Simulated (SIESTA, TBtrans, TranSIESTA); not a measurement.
# Green-function transport: Pb chain with one bond drawn out by 0.3 Å, first of a series, part 4 of 5

How does the conductance change along a series of junctions, the first being Pb chain with one bond drawn out by 0.3 Å? The current runs along the third cell vector; the first and last atoms are layers of the leads.

SIESTA 5.4.2, TranSIESTA 5.4.2 and TBtrans 5.4.2; PBE, numerical atomic orbitals (DZP), PseudoDojo norm-conserving files converted to PSML; Green functions with half-infinite leads (the session's first sound run).

So far, transmission at the Fermi level: step 4 (T(E) at 0 V, case stretch 0.3 Å) 2.86; step 8 (another cell, case stretch 0.7 Å) 2.26; step 10 (another cell, case stretch 0.7 Å, bias 0.5 V) 2.17; step 11 (another cell, case stretch 1.2 Å) 1.24; step 13 (another cell, case stretch 1.2 Å, bias 0.5 V) 1.18.

## Step 14: T(E) at 0 V, case stretch 1.8 Å

Level of this step: PBE, numerical atomic orbitals (DZP), PseudoDojo norm-conserving files converted to PSML; open system by non-equilibrium Green functions (TBtrans).

Changed here: stretch 1.8 Å. The self-consistent run for this step, of the same form as before, is left out; it ended after 30 cycles with 0.016 electron out of balance.

Input file TBT.fdf:

```
TS.Voltage 0 eV
%block TBT.k
  1 0 0 0.0
  0 1 0 0.0
  0 0 1 0.0
%endblock TBT.k
%block TBT.Contour.line
  from -2.0125 eV to 2.0125 eV
  delta 0.025 eV
  method mid-rule
%endblock TBT.Contour.line
TBT.T.Bulk true
TBT.DOS.Gf true
TBT.T.Eig 3
TBT.Elecs.Eta 0.0001 eV
TBT.DOS.A true
TBT.Current.Orb true
%include DEV.fdf
```

On the command line:

```sh
$ OMP_NUM_THREADS=1 mpirun -n 4 tbtrans TBT.fdf > s3.tbt0.out
```

What it wrote:

```text
[set-up: chosen lines alone; mixer, timer, moment and ruler lines and repeats of a warning are left out throughout]
                           *  WELCOME TO TBtrans  *
reinit: Reading from file TBT.fdf
reinit: System Label: DEV
tbt: Number of transport k-points = 1
tbt: Electronic temperature (reference)             =  300.0000 K
tbt: No applied bias
tbt:           >> Electrodes <<
tbt: >> Left
tbt:   Chemical shift                               =    0.000000 eV
tbt:   Electronic temperature                       =  300.000000 K
[...]
tbt:   Chemical shift                               =    0.000000 eV
tbt:   Electronic temperature                       =  300.000000 K
tbt:   Electrode self-energy imaginary Eta          =  0.1000E-03 eV
ts:              >> TBtrans contour <<
 Left principal cell is perfect!
 Right principal cell is perfect!
Region (4): [A]-device
  [ 4 -- 7 ]
  [ 1 -- 3 ]
  [ 4 -- 5 ]
  [ 8 -- 10 ]
  [ 6 -- 7 ]
Region (3): [TRI] device region
tbt: [memory] sum of electrode and sparse: 698.906 kB
tbt: Estimated file size of DEV.TBT.nc: 2.476 MB
[...]
Currents (ensure entire Fermi function window):
Left -> Right, V [V] / I [A]:  0.00000     V /  0.00000     A
Left -> Right, V [V] / P [W]:  0.00000     V /  0.00000     W
```

It took 1.4 s on 4 MPI ranks of Arm Neoverse V2, shared host; peak memory 0.21 GiB.

The conductance is 0.425 G0, 0.15 times that of the case stretch 0.3 Å. The largest eigenchannels at the Fermi level pass 0.26, 0.084 and 0.084.

## Step 15: The open system under bias, case stretch 1.8 Å, bias 0.5 V

This step: PBE, numerical atomic orbitals (DZP), PseudoDojo norm-conserving files converted to PSML; open system by non-equilibrium Green functions (TranSIESTA 5.4.2).

At this level the bias starts from its own zero-bias density: 0.5 V.

Input file DEV.fdf:

```
SystemLabel DEV
NumberOfAtoms 10
NumberOfSpecies 1
%block ChemicalSpeciesLabel
  1 82 Pb
%endblock ChemicalSpeciesLabel
LatticeConstant 1.0 Ang
%block LatticeVectors
  9.000000 0.000000 0.000000
  0.000000 9.000000 0.000000
  0.000000 0.000000 30.800000
%endblock LatticeVectors
AtomicCoordinatesFormat Ang
%block AtomicCoordinatesAndAtomicSpecies
  4.500000 4.500000 1.450000 1
  4.500000 4.500000 4.350000 1
  4.500000 4.500000 7.250000 1
  4.500000 4.500000 10.150000 1
  4.500000 4.500000 13.050000 1
  4.500000 4.500000 17.750000 1
  4.500000 4.500000 20.650000 1
  4.500000 4.500000 23.550000 1
  4.500000 4.500000 26.450000 1
  4.500000 4.500000 29.350000 1
%endblock AtomicCoordinatesAndAtomicSpecies
XC.Functional GGA
XC.Authors PBE
PAO.BasisSize DZP
PAO.EnergyShift 0.01 Ry
PAO.SplitNorm 0.15
Mesh.Cutoff 250 Ry
ElectronicTemperature 300 K
Spin non-polarized
MaxSCFIterations 120
SCF.MustConverge true
SCF.DM.Tolerance 0.002
SCF.H.Tolerance 0.03 eV
TS.SCF.DM.Tolerance 0.0001
TS.SCF.H.Tolerance 3.675e-04 Ry
SCF.Mixer.Method Pulay
SCF.Mixer.Weight 0.1
SCF.Mixer.History 4
WriteMullikenPop 1
%block kgrid.MonkhorstPack
  1 0 0 0.0
  0 1 0 0.0
  0 0 5 0.0
%endblock kgrid.MonkhorstPack
%block TS.Elecs
  Left
  Right
%endblock TS.Elecs
%block TS.Elec.Left
  HS ELEC.TSHS
  DM-init bulk
  chemical-potential Left
  semi-inf-direction -A3
  electrode-position 1
  bulk true
  Eta 0.0001 eV
  Out-of-core true
  tbt.Out-of-core false
%endblock TS.Elec.Left
%block TS.Elec.Right
  HS ELEC.TSHS
  DM-init bulk
  chemical-potential Right
  semi-inf-direction +A3
  electrode-position end -1
  bulk true
  Eta 0.0001 eV
  Out-of-core true
  tbt.Out-of-core false
%endblock TS.Elec.Right
%block TS.ChemPots
  Left
  Right
%endblock TS.ChemPots
%block TS.ChemPot.Left
  mu V/2
  contour.eq
    begin
      C-Left
      T-Left
    end
%endblock TS.ChemPot.Left
%block TS.Contour.C-Left
  part circle
  from -40.0 eV + V/2 to -10 kT + V/2
  points 25
  method g-legendre
%endblock TS.Contour.C-Left
%block TS.Contour.T-Left
  part tail
  from prev to inf
  points 10
  method g-fermi
%endblock TS.Contour.T-Left
%block TS.ChemPot.Right
  mu -V/2
  contour.eq
    begin
      C-Right
      T-Right
    end
%endblock TS.ChemPot.Right
%block TS.Contour.C-Right
  part circle
  from -40.0 eV - V/2 to -10 kT - V/2
  points 25
  method g-legendre
%endblock TS.Contour.C-Right
%block TS.Contour.T-Right
  part tail
  from prev to inf
  points 10
  method g-fermi
%endblock TS.Contour.T-Right
TS.Elecs.Neglect.Principal true
TS.Contours.Eq.Pole 2.5 eV
%block TS.Contours.nEq
  neq
%endblock TS.Contours.nEq
%block TS.Contour.nEq.neq
  part line
  from -|V|/2 - 5 kT to |V|/2 + 5 kT
  delta 0.02 eV
  method mid-rule
%endblock TS.Contour.nEq.neq
SaveElectrostaticPotential true
DM.UseSaveDM true
SolutionMethod transiesta
TS.Voltage 0.5 eV
TS.SCF.dQ.Converge false
TS.Contours.nEq.Eta 0.005 eV
```

On the command line:

```sh
$ OMP_NUM_THREADS=1 mpirun -n 4 siesta DEV.fdf > s3.scf0.5.out
```

What it wrote:

```text
[...]
initatomlists: Number of atoms, orbitals, and projectors:     10   180   180
siesta: k-grid: Number of k-points = 3
ts: Voltage                                         =    0.5000 Volts
Attempting to read DM, EDM from TSDE file... Succeeded...
InitMesh: MESH = 90 x 90 x 300 = 2430000
[...]
iscf     Eharris(eV)        E_KS(eV)     FreeEng(eV)     dDmax    Ef(eV) dHmax(eV)
[...]
ts-scf:   13   -22410.773618   -22410.776226   -22410.776226  0.000168 -3.858200  0.005644
ts-q:    55.027    41.093     0.927    41.093     0.937 -0.165E-01
[...]
ts-q:    55.027    41.093     0.927    41.093     0.937 -0.165E-01
ts-scf:   16   -22410.774263   -22410.775152   -22410.775152  0.000067 -3.858200  0.001150
[...]
SCF Convergence by DM+H criterion
max |DM_out - DM_in|         :     0.0000670649
max |H_out - H_in|      (eV) :     0.0011498761
     Q(TS) - Q(dev)          :    -0.0165411366
SCF cycle converged after 16 iterations
Total charge                  [Q]  :    139.98346
Excess charge                [dQ]  : -1.65411E-02
siesta:         Total =  -19126.301088
siesta:         Fermi =      -3.858200
dhscf: Vacuum level (max, mean) =    0.252055   -0.079278 eV
Job completed
```

It took 12 s on 4 MPI ranks; peak memory 1 GiB.

The open region is not held to a fixed charge; it ends 0.017 electron under neutrality, which is small.

## Step 16: Transmission and current under bias, case stretch 1.8 Å, bias 0.5 V

This step: PBE, numerical atomic orbitals (DZP), PseudoDojo norm-conserving files converted to PSML; open system by non-equilibrium Green functions (TBtrans 5.4.2).

TBT.fdf, as its differences from that of step 14:

```diff
@@ -1,2 +1,2 @@
-TS.Voltage 0 eV
+TS.Voltage 0.5 eV
 %block TBT.k
```

On the command line:

```sh
$ OMP_NUM_THREADS=1 mpirun -n 4 tbtrans TBT.fdf > s3.tbt0.5.out
```

What it wrote:

```text
[set-up: chosen lines alone; mixer, timer, moment and ruler lines and repeats of a warning are left out throughout]
                           *  WELCOME TO TBtrans  *
reinit: Reading from file TBT.fdf
reinit: System Label: DEV
tbt: Number of transport k-points = 1
tbt: Electronic temperature (reference)             =  300.0000 K
tbt: Voltage                                        =    0.5000 Volts
tbt:           >> Electrodes <<
tbt: >> Left
tbt:   Chemical shift                               =    0.250000 eV
tbt:   Electronic temperature                       =  300.000000 K
[...]
tbt:   Chemical shift                               =   -0.250000 eV
tbt:   Electronic temperature                       =  300.000000 K
tbt:   Electrode self-energy imaginary Eta          =  0.1000E-03 eV
ts:              >> TBtrans contour <<
 Left principal cell is perfect!
 Right principal cell is perfect!
Region (4): [A]-device
  [ 4 -- 7 ]
  [ 1 -- 3 ]
  [ 4 -- 5 ]
  [ 8 -- 10 ]
  [ 6 -- 7 ]
Region (3): [TRI] device region
tbt: [memory] sum of electrode and sparse: 698.906 kB
tbt: Estimated file size of DEV.TBT.nc: 2.476 MB
[...]
Currents (ensure entire Fermi function window):
Left -> Right, V [V] / I [A]: 0.500000     V / 0.738256E-05 A
Left -> Right, V [V] / P [W]: 0.500000     V / -.176287E-05 W
```

Wall time 1.4 s (4 MPI ranks); peak memory 0.21 GiB.

The current is 14.8 μA for both spins, so I/V is 0.381 G0. TBtrans prints one spin, half of that. By hand: Landauer's sum over the window from -0.25 to 0.25 eV: T at five even points is 0.313, 0.362, 0.394, 0.407, 0.407, Simpson's rule gives a mean of 0.382, and I ≈ 77.48 µS × 0.382 × 0.5 V = 14.8 μA, with sharp Fermi edges.

## Step 17: T(E) at 0 V, case stretch 2.5 Å

Changed here: stretch 2.5 Å. The self-consistent run for this step, of the same form as before, is left out; it ended after 29 cycles with 0.020 electron out of balance.

TBT.fdf, as its differences from that of step 16:

```diff
@@ -1,2 +1,2 @@
-TS.Voltage 0.5 eV
+TS.Voltage 0 eV
 %block TBT.k
```

On the command line:

```sh
$ OMP_NUM_THREADS=1 mpirun -n 4 tbtrans TBT.fdf > s4.tbt0.out
```

What it wrote:

```text
[set-up: chosen lines alone; mixer, timer, moment and ruler lines and repeats of a warning are left out throughout]
                           *  WELCOME TO TBtrans  *
reinit: Reading from file TBT.fdf
reinit: System Label: DEV
tbt: Number of transport k-points = 1
tbt: Electronic temperature (reference)             =  300.0000 K
tbt: No applied bias
tbt:           >> Electrodes <<
tbt: >> Left
tbt:   Chemical shift                               =    0.000000 eV
tbt:   Electronic temperature                       =  300.000000 K
[...]
tbt:   Chemical shift                               =    0.000000 eV
tbt:   Electronic temperature                       =  300.000000 K
tbt:   Electrode self-energy imaginary Eta          =  0.1000E-03 eV
ts:              >> TBtrans contour <<
 Left principal cell is perfect!
 Right principal cell is perfect!
Region (4): [A]-device
  [ 4 -- 7 ]
  [ 1 -- 3 ]
  [ 4 -- 5 ]
  [ 8 -- 10 ]
  [ 6 -- 7 ]
Region (4): [TRI] device region
tbt: [memory] sum of electrode and sparse: 664.781 kB
tbt: Estimated file size of DEV.TBT.nc: 2.061 MB
[...]
Currents (ensure entire Fermi function window):
Left -> Right, V [V] / I [A]:  0.00000     V /  0.00000     A
Left -> Right, V [V] / P [W]:  0.00000     V /  0.00000     W
```

Elapsed: 1.3 s, on 4 MPI ranks; peak memory 0.21 GiB.

The conductance is 0.0871 G0, 0.030 times that of the case stretch 0.3 Å. The largest eigenchannels at the Fermi level pass 0.065, 0.011 and 0.011. The thermopower is negative, since T(E) rises through the Fermi level.

## Step 18: Self-consistent junction under bias, case stretch 2.5 Å, bias 0.5 V

This step: PBE, numerical atomic orbitals (DZP), PseudoDojo norm-conserving files converted to PSML; open system by non-equilibrium Green functions (TranSIESTA 5.4.2).

At this level the bias starts from its own zero-bias density: 0.5 V.

DEV.fdf, as its differences from that of step 15:

```diff
@@ -10,3 +10,3 @@
   0.000000 9.000000 0.000000
-  0.000000 0.000000 30.800000
+  0.000000 0.000000 31.500000
 %endblock LatticeVectors
@@ -19,7 +19,7 @@
   4.500000 4.500000 13.050000 1
-  4.500000 4.500000 17.750000 1
-  4.500000 4.500000 20.650000 1
-  4.500000 4.500000 23.550000 1
-  4.500000 4.500000 26.450000 1
-  4.500000 4.500000 29.350000 1
+  4.500000 4.500000 18.450000 1
+  4.500000 4.500000 21.350000 1
+  4.500000 4.500000 24.250000 1
+  4.500000 4.500000 27.150000 1
+  4.500000 4.500000 30.050000 1
 %endblock AtomicCoordinatesAndAtomicSpecies
```

On the command line:

```sh
$ OMP_NUM_THREADS=1 mpirun -n 4 siesta DEV.fdf > s4.scf0.5.out
```

What it wrote:

```text
[...]
initatomlists: Number of atoms, orbitals, and projectors:     10   180   180
siesta: k-grid: Number of k-points = 3
ts: Voltage                                         =    0.5000 Volts
Attempting to read DM, EDM from TSDE file... Succeeded...
InitMesh: MESH = 90 x 90 x 300 = 2430000
[...]
iscf     Eharris(eV)        E_KS(eV)     FreeEng(eV)     dDmax    Ef(eV) dHmax(eV)
[...]
ts-scf:   12   -22410.665319   -22410.663834   -22410.663834  0.000394 -3.858881  0.010523
ts-q:    55.025    41.093     0.929    41.093     0.933 -0.200E-01
[...]
ts-q:    55.025    41.093     0.930    41.093     0.933 -0.201E-01
ts-scf:   15   -22410.663037   -22410.663254   -22410.663254  0.000038 -3.858881  0.000623
[...]
SCF Convergence by DM+H criterion
max |DM_out - DM_in|         :     0.0000383342
max |H_out - H_in|      (eV) :     0.0006229758
     Q(TS) - Q(dev)          :    -0.0200813113
SCF cycle converged after 15 iterations
Total charge                  [Q]  :    139.97992
Excess charge                [dQ]  : -2.00813E-02
siesta:         Total =  -19126.189190
siesta:         Fermi =      -3.858881
dhscf: Vacuum level (max, mean) =    0.252072   -0.101455 eV
Job completed
```

Run time: 12 s. Hardware: 4 MPI ranks; peak memory 1 GiB.

The open region is not held to a fixed charge; it ends 0.020 electron under neutrality, which is small.

## Step 19: Transmission and current under bias, case stretch 2.5 Å, bias 0.5 V

This step: PBE, numerical atomic orbitals (DZP), PseudoDojo norm-conserving files converted to PSML; open system by non-equilibrium Green functions (TBtrans 5.4.2).

TBT.fdf, as its differences from that of step 17:

```diff
@@ -1,2 +1,2 @@
-TS.Voltage 0 eV
+TS.Voltage 0.5 eV
 %block TBT.k
```

On the command line:

```sh
$ OMP_NUM_THREADS=1 mpirun -n 4 tbtrans TBT.fdf > s4.tbt0.5.out
```

What it wrote:

```text
[set-up: chosen lines alone; mixer, timer, moment and ruler lines and repeats of a warning are left out throughout]
                           *  WELCOME TO TBtrans  *
reinit: Reading from file TBT.fdf
reinit: System Label: DEV
tbt: Number of transport k-points = 1
tbt: Electronic temperature (reference)             =  300.0000 K
tbt: Voltage                                        =    0.5000 Volts
tbt:           >> Electrodes <<
tbt: >> Left
tbt:   Chemical shift                               =    0.250000 eV
tbt:   Electronic temperature                       =  300.000000 K
[...]
tbt:   Chemical shift                               =   -0.250000 eV
tbt:   Electronic temperature                       =  300.000000 K
tbt:   Electrode self-energy imaginary Eta          =  0.1000E-03 eV
ts:              >> TBtrans contour <<
 Left principal cell is perfect!
 Right principal cell is perfect!
Region (4): [A]-device
  [ 4 -- 7 ]
  [ 1 -- 3 ]
  [ 4 -- 5 ]
  [ 8 -- 10 ]
  [ 6 -- 7 ]
Region (4): [TRI] device region
tbt: [memory] sum of electrode and sparse: 664.781 kB
tbt: Estimated file size of DEV.TBT.nc: 2.061 MB
[...]
Currents (ensure entire Fermi function window):
Left -> Right, V [V] / I [A]: 0.500000     V / 0.155106E-05 A
Left -> Right, V [V] / P [W]: 0.500000     V / -.363764E-06 W
```

Wall time 1.3 s (4 MPI ranks); peak memory 0.21 GiB.

The current is 3.10 μA for both spins, so I/V is 0.0801 G0. TBtrans prints one spin, half of that. By hand: Landauer's sum over the window from -0.25 to 0.25 eV: T at five even points is 0.0643, 0.0736, 0.0817, 0.0873, 0.0909, Simpson's rule gives a mean of 0.0802, and I ≈ 77.48 µS × 0.0802 × 0.5 V = 3.11 μA, with sharp Fermi edges.

## Step 20: Transmission at zero bias, box 9 × 9 × 32.2 Å, case stretch 3.2 Å

Changed here: stretch 3.2 Å. The self-consistent run for this step, of the same form as before, is left out; it ended after 29 cycles with 0.022 electron out of balance.

TBT.fdf, as its differences from that of step 19:

```diff
@@ -1,2 +1,2 @@
-TS.Voltage 0.5 eV
+TS.Voltage 0 eV
 %block TBT.k
```

On the command line:

```sh
$ OMP_NUM_THREADS=1 mpirun -n 4 tbtrans TBT.fdf > s5.tbt0.out
```

What it wrote:

```text
[set-up: chosen lines alone; mixer, timer, moment and ruler lines and repeats of a warning are left out throughout]
                           *  WELCOME TO TBtrans  *
reinit: Reading from file TBT.fdf
reinit: System Label: DEV
tbt: Number of transport k-points = 1
tbt: Electronic temperature (reference)             =  300.0000 K
tbt: No applied bias
tbt:           >> Electrodes <<
tbt: >> Left
tbt:   Chemical shift                               =    0.000000 eV
tbt:   Electronic temperature                       =  300.000000 K
[...]
tbt:   Chemical shift                               =    0.000000 eV
tbt:   Electronic temperature                       =  300.000000 K
tbt:   Electrode self-energy imaginary Eta          =  0.1000E-03 eV
ts:              >> TBtrans contour <<
 Left principal cell is perfect!
 Right principal cell is perfect!
Region (4): [A]-device
  [ 4 -- 7 ]
  [ 1 -- 3 ]
  [ 4 -- 5 ]
  [ 8 -- 10 ]
  [ 6 -- 7 ]
Region (4): [TRI] device region
tbt: [memory] sum of electrode and sparse: 655.031 kB
tbt: Estimated file size of DEV.TBT.nc: 1.942 MB
[...]
Currents (ensure entire Fermi function window):
Left -> Right, V [V] / I [A]:  0.00000     V /  0.00000     A
Left -> Right, V [V] / P [W]:  0.00000     V /  0.00000     W
```

Elapsed: 1.3 s, on 4 MPI ranks; peak memory 0.22 GiB.

The conductance is 0.0127 G0, 0.0044 times that of the case stretch 0.3 Å. The largest eigenchannels at the Fermi level pass 0.011, 9.2e-4 and 9.2e-4. The thermopower is negative, since T(E) rises through the Fermi level. By hand: Mott's formula S = −(π²k²T/3e) d ln T/dE has the factor 7.33 µV/K × eV at 300 K; T(−0.05 eV) = 0.01230 and T(+0.05 eV) = 0.01309 give a slope of 0.623 per eV and S ≈ -4.57 µV/K, against -4.62 from the full integral.

## Step 21: Comparing the runs

The series side by side:

```tsv
case	conductance (G₀)	thermopower (μV/K)
stretch 0.3 Å	2.861	0.1324
stretch 0.7 Å	2.258	0.5372
stretch 1.2 Å	1.238	0.5262
stretch 1.8 Å	0.4250	-0.7463
stretch 2.5 Å	0.08706	-2.745
stretch 3.2 Å	0.01270	-4.620
```

The runs together. Transmission against energy, zero at the Fermi level:

```tsv
energy (eV)	stretch 0.3 Å	stretch 0.7 Å	stretch 1.2 Å	stretch 1.8 Å	stretch 2.5 Å	stretch 3.2 Å
-2.000	0.937	0.631	0.244	0.0601	0.00945	0.00108
-1.800	0.952	0.698	0.310	0.0836	0.0138	0.00165
-1.600	0.960	0.742	0.364	0.106	0.0185	0.00229
-1.400	0.965	0.773	0.409	0.129	0.0235	0.00302
-1.200	0.969	0.796	0.448	0.150	0.0288	0.00384
-1.000	0.971	0.813	0.480	0.171	0.0343	0.00475
-0.800	0.973	0.826	0.508	0.190	0.0401	0.00577
-0.600	2.14	1.09	0.573	0.215	0.0466	0.00692
-0.400	2.76	1.84	0.847	0.282	0.0582	0.00853
-0.200	2.85	2.21	1.16	0.384	0.0760	0.0108
-0.075	2.86	2.27	1.24	0.420	0.0843	0.0121
-0.050	2.86	2.27	1.24	0.423	0.0855	0.0123
-0.025	2.86	2.26	1.24	0.425	0.0865	0.0125
0.000	2.86	2.26	1.24	0.427	0.0873	0.0127
0.200	2.84	2.18	1.17	0.416	0.0910	0.0141
0.400	2.81	2.07	1.08	0.400	0.0937	0.0155
0.600	2.77	1.97	1.02	0.392	0.0976	0.0171
0.800	2.74	1.89	0.979	0.391	0.102	0.0189
1.000	2.72	1.84	0.958	0.394	0.108	0.0208
1.200	2.70	1.81	0.951	0.401	0.115	0.0230
1.400	2.69	1.80	0.954	0.411	0.122	0.0253
1.600	2.68	1.80	0.963	0.422	0.129	0.0279
1.800	2.67	1.80	0.977	0.435	0.137	0.0307
2.000	2.66	1.80	0.990	0.448	0.145	0.0338
```

(Part 4 of 5 ends here.)

[Logs are printed without paths, hosts, clocks, repeated set-up lines and the standing remarks that a program may print on its own settings, such as how far it seeks lower states.]

[Hosts, paths, dates, database ids (printed as entryN), source tags and the programs' standing remarks are cut or masked in the printed files.]

[The hand estimate by Mott's formula is printed only where it lies within 25 % of the full integral.]
